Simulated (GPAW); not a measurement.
# GeS (honeycomb monolayer): G0W0 on several meshes in GPAW

How does the mesh move the gap of GeS (honeycomb monolayer)?

Method: LDA and many-body steps on it, plane waves, in GPAW 26.7.0.

**1. Starting point**

The cell holds 2 atoms: 1 Ge and 1 S. Cell: a = 3.375 Å, b = 3.375 Å, c = 11.400 Å, α = 90.0°, β = 90.0°, γ = 120.0°. Vacuum lies along c.

As a file:

```
Ge S
1.0
     3.37472    0.00000    0.00000
    -1.68736    2.92259    0.00000
     0.00000    0.00000   11.40000
Ge S
1 1
Direct
  0.33333 0.66667 0.44012
  0.66667 0.33333 0.55988
```

The structure was relaxed with LDA. The runs that relaxed it are not among those shown.

**2. Empty states on the mesh, 12×12×1 mesh, 192 bands**

This step: GPAW 26.7.0; DFT, LDA, plane waves, PAW.

The sums over transitions need many empty states on a uniform mesh; this step solves for them.

Input file run.py:

```python
import json
import numpy as np
from gpaw.mpi import world
from gpaw import GPAW

calc = GPAW('gs.gpw').fixed_density(kpts={'size': (12, 12, 1), 'gamma': True},
    parallel={'domain': 1, 'band': 1},
    txt='nscf.txt')
calc.diagonalize_full_hamiltonian(nbands=192)
calc.write('full.gpw', mode='all')
res = {}
kpts = calc.get_ibz_k_points()
res['kpts'] = kpts
res['eigenvalues'] = [calc.get_eigenvalues(kpt=k) for k in range(len(kpts))]
res['n_electrons'] = calc.get_number_of_electrons()

if world.rank == 0:
    with open('result.json', 'w') as f:
        json.dump(res, f, default=lambda x: x.tolist())
```

Launch:

```sh
$ mpirun -n 4 gpaw python run.py
```

Numbers of over 12 decimals in the logs are rounded to 6 here.

The program printed:

```text
Diagonalizing LCAO Hamiltonian
Converting LCAO to pw mode
convergence criteria:
- Maximum integral of absolute [eigenst]ate change: 4e-08 eV^2 / valence electron
maximum number of iterations: 100

SCF iterations
|iter     |     time |      energy | eigst |  dens |
|iter:   1|  |             | +1.39 |       |
|iter:   2|  |             | -0.01 |       |
|iter:   3|  |             | -1.10 |       |
[...]
|iter:   9|  |             | -5.85 |       |
|iter:  10|  |             | -6.64 |       |
|iter:  11|  |             | -7.48c|       |
SCF steps: 11
  __  _  _
 | _ |_)|_||  |
 |__||  | ||/\| - 26.7.0

Input parameters:
  mode=PW(ecut=450.000000),
  convergence={'density': 1e-06, 'bands': -3},
  gpts=array([18, 18, 56]),
  kpts=MonkhorstPack(size=(12, 12, 1), gamma=True),
  maxiter=100,
  nbands=12,
  occupations=Occupations(name='fermi-dirac', width=0.001, fixmagmom=False),
  parallel={'domain': 1, 'band': 1},
  xc=XC(name='LDA')
Matrix size: 2430x2430
# Writing to full.gpw (mode='all')
  [... matrices ...]

timing:  # [seconds]
  Total: 70.591  # ━━━━━━━━━━━━━━━━━━━━━━━━━━━━━━━━━━━━━━━━━━━━━━━━━━━━━━━━━━
```

Wall time 75 s (4 MPI ranks of Arm Neoverse V1, shared host); peak memory 2.5 GiB; 5 min of CPU time.

This step gave:

| Quantity | Value |
| --- | --- |
| gap | 2.477 eV |
| k of the valence top | 0.3333, -0.1667, 0 |
| k of the conduction bottom | 0.4167, 0, 0 |
| least direct gap | 2.664 eV |
| k points computed | 19 |
| lowest point of the top converged band, above the valence top | 78.0746 eV |

On this mesh the gap is 2.477 eV.

**3. 12×12×1**

Now the one-shot GW correction: screening in the RPA, then the self-energy of the levels asked for.

This step: G0W0 on LDA, plane waves, PAW.

Input file run.py:

```python
import json
import numpy as np
from gpaw.mpi import world
from gpaw.response.g0w0 import G0W0

gw = G0W0('full.gpw',
    filename='gw',
    kpts=[0, 6, 8, 12],
    bands=(3, 7),
    ecut=48,
    nbands=84,
    truncation='2D',
    integrate_gamma='sphere',
    q0_correction=True,
    frequencies={'type': 'nonlinear', 'domega0': 0.15, 'omega2': 15.0},
    eta=0.1,
    nblocksmax=True)
gw.calculate()
res = {mode: {k: v for k, v in r.items() if k != 'sigma_eskwn'}
       for mode, r in gw.all_results.items()}

if world.rank == 0:
    with open('result.json', 'w') as f:
        json.dump(res, f, default=lambda x: x.tolist())
```

Launch:

```sh
$ mpirun -n 4 gpaw python run.py
```

The program printed:

```text
Using integrator: PointIntegrator
NonLinearFrequencyDescriptor(from 0.000 to 61.556 eV, 153 points)
Nonperiodic BCs:  [False False  True]
Using integrator: PointIntegrator
NonLinearFrequencyDescriptor(from 0.000 to 61.556 eV, 153 points)
Nonperiodic BCs:  [False False  True]
Applying analytical 2D correction to W:
    Evaluating Gamma point contribution to W on a 11x11x1 grid
  ___  _ _ _
 |   || | | |
 | | || | | |
 |__ ||_____|
 |___|

BZ k-points: Symmetries present (total): 6

  [... matrices ...]
144 k-points: 12 x 12 x 1 Monkhorst-Pack grid + [1/24,1/24,0.000000]
19 k-points in the irreducible part of the Brillouin zone
       k-points in crystal coordinates                weights
   0:    -0.00000000   -0.00000000    0.00000000          1/144
   1:     0.08333333   -0.00000000    0.00000000          6/144
   2:     0.16666667   -0.08333333    0.00000000          6/144
   3:     0.16666667   -0.00000000    0.00000000          6/144
   4:     0.25000000   -0.08333333    0.00000000         12/144
   5:     0.25000000   -0.00000000    0.00000000          6/144
   6:     0.33333333   -0.16666667    0.00000000          6/144
   7:     0.33333333   -0.08333333    0.00000000         12/144
   8:     0.33333333   -0.00000000    0.00000000          6/144
   9:     0.33333333    0.33333333    0.00000000          2/144
          ...
  18:     0.50000000    0.50000000    0.00000000          3/144

Distributing spins, k-points and bands (1 x 4 x 4) over 1 process
Number of blocks: 4

Quasi particle states:
k-points (IBZ indices): [0, 6, 8, 12]
Band range: (3, 7)
  [... matrices ...]
Computational parameters:
Plane wave cut-off: 48 eV
Number of bands: 84
Coulomb cutoff: 2D
Broadening: 0.1 eV

fxc modes: GW
Kernel: RPA
Using full-frequency real axis integration
Summing all q:

Calculating screened Coulomb potential
2D Coulomb truncation
NonLinearFrequencyDescriptor(from 0.000 to 61.556 eV, 153 points)
Removing empty qpoint cache files...

Calculating chi0 body with:
    Ground state adapter containing:
    Number of spins: 1
    Number of kpoints: 144
    Number of irreducible kpoints: 19
    Number of completely occupied states: 5
    Number of partially occupied states: 5
    Occupied states memory: 1.38427734375 M / cpu

    Linear response parametrization:
    q_c: [-2.0816681711721685e-17, -2.0816681711721685e-17, 0.0]
    Number of frequency points: 153
    Planewave cutoff: 48.0
    Number of bands: 84
    Number of planewaves: 79
    Broadening (eta): 0.1
    comm.size: 4
    kncomm.size: 1
    blockcomm.size: 4

    Memory estimate of potentially large arrays:
        chi0_wGG: 3.642551 M / cpu
Integrating chi0 body.

Symmetries of q_c:
    Direct symmetries (Uq -> q): 6
    Indirect symmetries (TUq -> q): 6
In total 12 allowed symmetries.

  [... matrices ...]
19 groups of equivalent kpoints. 86.805556% reduction.

Integral kind: spectral function
Integrating chi0 head and wings.

Symmetries of q_c:
    Direct symmetries (Uq -> q): 6
    Indirect symmetries (TUq -> q): 6
In total 12 allowed symmetries.

  [... matrices ...]
19 groups of equivalent kpoints. 86.805556% reduction.

Integral kind: spectral function wings

Calculating chi0 body with:
    Ground state adapter containing:
    Number of spins: 1
    Number of kpoints: 144
    Number of irreducible kpoints: 19
    Number of completely occupied states: 5
    Number of partially occupied states: 5
[... the further q-points ...]

Results:
f:      Occupation numbers
eps:     KS-eigenvalues [eV]
vxc:     KS vxc [eV]
exx:     Exact exchange [eV]
sigma:   Self-energies [eV]
dsigma:  Self-energy derivatives
Z:       Renormalization factors
qp:      QP-energies [eV]

k-point 0 (0): (-0.000, -0.000, 0.000)                GW
band       f     eps     vxc     exx   sigma  dsigma       Z      qp
                                                                   GW
   3   1.000  -2.549 -16.287 -18.309   1.769  -0.337   0.748  -2.738
   4   1.000  -2.549 -16.287 -18.309   1.769  -0.337   0.748  -2.738
   5   0.000   1.096 -13.544  -8.866  -2.918  -0.279   0.782   2.472
   6   0.000   3.166 -14.241  -8.693  -3.522  -0.365   0.733   4.650

k-point 1 (6): (0.333, -0.167, 0.000)                GW
band       f     eps     vxc     exx   sigma  dsigma       Z      qp
                                                                   GW
   3   1.000  -4.409 -14.731 -17.310   2.155  -0.389   0.720  -4.714
   4   1.000  -2.381 -13.757 -15.827   1.518  -0.345   0.743  -2.791
[...]
k-point 2 (8): (0.333, -0.000, 0.000)                GW
band       f     eps     vxc     exx   sigma  dsigma       Z      qp
                                                                   GW
[...]
k-point 3 (12): (0.417, -0.000, 0.000)                GW
band       f     eps     vxc     exx   sigma  dsigma       Z      qp
                                                                   GW
[...]
4   1.000  -3.004 -14.045 -16.102   1.589  -0.367   0.731  -3.346
   5   0.000   0.097 -12.305  -8.234  -2.603  -0.300   0.769   1.226
   6   0.000   1.932 -11.720  -7.114  -3.068  -0.316   0.760   3.101
```

It took 2.5 min on 4 MPI ranks; peak memory 1.5 GiB; 10 min of CPU time.

This step gave:

```yaml
g0w0_gap_on_the_mesh: 3.965 eV
least_direct_g0w0_gap_on_the_computed_points: 4.212 eV
z_at_the_valence_top: 0.7479
z_at_the_conduction_bottom: 0.7692
starting_gap_on_the_mesh: 2.477 eV
k_of_the_valence_top: 0, 0, 0
k_of_the_conduction_bottom: 0.4167, 0, 0
```

The gap on the mesh goes from 2.48 eV to 3.96 eV, a correction of +1.49 eV.

**4. Empty states on the mesh, 9×9×1 mesh, 94 bands**

This step: DFT, LDA, plane waves, PAW.

Input file run.py:

```python
import json
import numpy as np
from gpaw.mpi import world
from gpaw import GPAW

calc = GPAW('gs.gpw').fixed_density(kpts={'size': (9, 9, 1), 'gamma': True},
    nbands=109,
    convergence={'bands': 94},
    txt='nscf.txt')
calc.write('full.gpw', mode='all')
res = {}
kpts = calc.get_ibz_k_points()
res['kpts'] = kpts
res['eigenvalues'] = [calc.get_eigenvalues(kpt=k) for k in range(len(kpts))]
res['n_electrons'] = calc.get_number_of_electrons()

if world.rank == 0:
    with open('result.json', 'w') as f:
        json.dump(res, f, default=lambda x: x.tolist())
```

Launch:

```sh
$ mpirun -n 4 gpaw python run.py
```

The program printed:

```text
Diagonalizing LCAO Hamiltonian
Converting LCAO to pw mode
convergence criteria:
- Maximum integral of absolute [eigenst]ate change: 4e-08 eV^2 / valence electron
maximum number of iterations: 100

SCF iterations
|iter     |     time |      energy | eigst |  dens |
|iter:   1|  |             | +4.38 |       |
|iter:   2|  |             | +3.11 |       |
|iter:   3|  |             | +1.95 |       |
[...]
|iter:  14|  |             | -7.05 |       |
|iter:  15|  |             | -7.38 |       |
|iter:  16|  |             | -7.68c|       |
SCF steps: 16
  __  _  _
 | _ |_)|_||  |
 |__||  | ||/\| - 26.7.0

Input parameters:
  mode=PW(ecut=450.000000),
  convergence={'bands': 94},
  gpts=array([18, 18, 56]),
  kpts=MonkhorstPack(size=(9, 9, 1), gamma=True),
  maxiter=100,
  nbands=109,
  occupations=Occupations(name='fermi-dirac', width=0.001, fixmagmom=False),
  parallel={},
  xc=XC(name='LDA')
# Writing to full.gpw (mode='all')
  [... matrices ...]

timing:  # [seconds]
  Total: 0.042  # ━━━━━━━━━━━━━━━━━━━━━━━━━━━━━━━━━━━━━━━━━━━━━━━━━━━━━━━━━━━
```

Wall time 26 s (4 MPI ranks); peak memory 0.75 GiB; 1.8 min of CPU time.

Numbers from this step:

```
gap                                                           : 2.502 eV
k of the valence top                                          : 0.3333, -0.1111, 0
k of the conduction bottom                                    : 0.3333, 0, 0
least direct gap                                              : 2.664 eV
k points computed                                             : 12
lowest point of the top converged band, above the valence top : 47.76 eV
```

On this mesh the gap is 2.502 eV.

**5. 9×9×1**

This step: G0W0 on LDA, plane waves, PAW.

Input file run.py:

```python
import json
import numpy as np
from gpaw.mpi import world
from gpaw.response.g0w0 import G0W0

gw = G0W0('full.gpw',
    filename='gw',
    kpts=[0, 4, 5],
    bands=(3, 7),
    ecut=48,
    nbands=84,
    truncation='2D',
    integrate_gamma='sphere',
    q0_correction=True,
    frequencies={'type': 'nonlinear', 'domega0': 0.15, 'omega2': 15.0},
    eta=0.1,
    nblocksmax=True)
gw.calculate()
res = {mode: {k: v for k, v in r.items() if k != 'sigma_eskwn'}
       for mode, r in gw.all_results.items()}

if world.rank == 0:
    with open('result.json', 'w') as f:
        json.dump(res, f, default=lambda x: x.tolist())
```

Launch:

```sh
$ mpirun -n 4 gpaw python run.py
```

The program printed:

```text
Using integrator: PointIntegrator
NonLinearFrequencyDescriptor(from 0.000 to 61.556 eV, 153 points)
Nonperiodic BCs:  [False False  True]
Using integrator: PointIntegrator
NonLinearFrequencyDescriptor(from 0.000 to 61.556 eV, 153 points)
Nonperiodic BCs:  [False False  True]
Applying analytical 2D correction to W:
    Evaluating Gamma point contribution to W on a 15x15x1 grid
  ___  _ _ _
 |   || | | |
 | | || | | |
 |__ ||_____|
 |___|

BZ k-points: Symmetries present (total): 6

  [... matrices ...]
81 k-points: 9 x 9 x 1 Monkhorst-Pack grid
12 k-points in the irreducible part of the Brillouin zone
       k-points in crystal coordinates                weights
   0:     0.00000000    0.00000000    0.00000000          1/81
   1:     0.11111111    0.00000000    0.00000000          6/81
   2:     0.22222222   -0.11111111    0.00000000          6/81
[...]
9:     0.44444444    0.00000000    0.00000000          6/81
          ...
  11:     0.44444444    0.44444444    0.00000000          6/81

Distributing spins, k-points and bands (1 x 3 x 4) over 1 process
Number of blocks: 4

Quasi particle states:
k-points (IBZ indices): [0, 4, 5]
Band range: (3, 7)
  [... matrices ...]
Computational parameters:
Plane wave cut-off: 48 eV
Number of bands: 84
Coulomb cutoff: 2D
Broadening: 0.1 eV

fxc modes: GW
Kernel: RPA
Using full-frequency real axis integration
Summing all q:

Calculating screened Coulomb potential
2D Coulomb truncation
NonLinearFrequencyDescriptor(from 0.000 to 61.556 eV, 153 points)
Removing empty qpoint cache files...

Calculating chi0 body with:
    Ground state adapter containing:
    Number of spins: 1
    Number of kpoints: 81
    Number of irreducible kpoints: 12
    Number of completely occupied states: 5
[...]
Memory estimate of potentially large arrays:
        chi0_wGG: 3.642551 M / cpu
Integrating chi0 body.

Symmetries of q_c:
    Direct symmetries (Uq -> q): 6
    Indirect symmetries (TUq -> q): 6
In total 12 allowed symmetries.

  [... matrices ...]
12 groups of equivalent kpoints. 85.185185% reduction.

Integral kind: spectral function
Integrating chi0 head and wings.

Symmetries of q_c:
    Direct symmetries (Uq -> q): 6
    Indirect symmetries (TUq -> q): 6
In total 12 allowed symmetries.

  [... matrices ...]
12 groups of equivalent kpoints. 85.185185% reduction.

Integral kind: spectral function wings

Calculating chi0 body with:
    Ground state adapter containing:
    Number of spins: 1
    Number of kpoints: 81
    Number of irreducible kpoints: 12
    Number of completely occupied states: 5
    Number of partially occupied states: 5
    Occupied states memory: 1.38427734375 M / cpu

[... the further q-points ...]

Results:
f:      Occupation numbers
eps:     KS-eigenvalues [eV]
vxc:     KS vxc [eV]
exx:     Exact exchange [eV]
sigma:   Self-energies [eV]
dsigma:  Self-energy derivatives
Z:       Renormalization factors
qp:      QP-energies [eV]

k-point 0 (0): (0.000, 0.000, 0.000)                GW
band       f     eps     vxc     exx   sigma  dsigma       Z      qp
                                                                   GW
   3   1.000  -2.549 -16.287 -18.317   1.756  -0.329   0.753  -2.756
   4   1.000  -2.549 -16.287 -18.317   1.755  -0.329   0.753  -2.756
   5   0.000   1.096 -13.544  -8.856  -2.912  -0.278   0.782   2.485
[...]
k-point 1 (4): (0.333, -0.111, 0.000)                GW
band       f     eps     vxc     exx   sigma  dsigma       Z      qp
                                                                   GW
[...]
k-point 2 (5): (0.333, 0.000, 0.000)                GW
band       f     eps     vxc     exx   sigma  dsigma       Z      qp
                                                                   GW
[...]
5   0.000   0.105 -12.229  -8.070  -2.611  -0.294   0.773   1.302
   6   0.000   2.428 -11.796  -6.986  -3.251  -0.331   0.752   3.599
```

Wall time 56 s (4 MPI ranks); peak memory 1.4 GiB; 3.8 min of CPU time.

This step gave:

```yaml
g0w0_gap_on_the_points_computed: 4.058 eV
least_direct_g0w0_gap_on_the_computed_points: 4.239 eV
z_at_the_valence_top: 0.7525
z_at_the_conduction_bottom: 0.7731
starting_gap_on_the_mesh: 2.502 eV
k_of_the_valence_top: 0, 0, 0
k_of_the_conduction_bottom: 0.3333, 0, 0
```

Against G0W0 in GPAW (12×12×1 mesh, 84 bands, screening to 48 eV, full frequency, Hilbert transform), the gap moves by +0.093 eV.

**6. The runs together**

Times are wall times on 4 MPI ranks of Arm Neoverse V1, shared host, good to a factor of about two.

| run | mesh | bands | screening cutoff (eV) | DFT gap (eV) | gap on the mesh (eV) | direct (eV) | time |
| --- | --- | --- | --- | --- | --- | --- | --- |
| 12×12×1 | 12×12×1 | 84 | 48 | 2.477 | 3.965 | 4.212 | 2.5 min |
| 9×9×1 | 9×9×1 | 84 | 48 | 2.502 | 4.058 | 4.239 | 56 s |

**7. What came out**

* 12×12×1: 3.965 eV
* 9×9×1: 4.058 eV
* known limits: not at the basis limit; no spin-orbit coupling

What this shows: 9×9×1: +0.093 eV against 12×12×1, +0.025 eV of it in the start. Bands and cutoff are finite, so the gap is not at the basis limit. The miss can reach some tenths of an eV and take either sign; the mesh is an error of its own. These stock PAW sets were not made for GW; the filled d or f shell of Ge lies in the frozen core, which bears on start and correction. The many-body steps are scalar-relativistic: spin-orbit coupling is not in them.

[Paths, hosts, dates, memory and timing lines, banners, echoed tables and standing remarks are left out of the program output.]

[Logs are printed without paths, hosts, clocks, repeated set-up lines and the standing remarks that a program may print on its own settings, such as how far it seeks lower states.]

[Runs of the session that timed out or met a known fault of the program may be left out.]

[Hosts, paths, dates, database ids (printed as entryN), source tags and the programs' standing remarks are cut or masked in the printed files.]
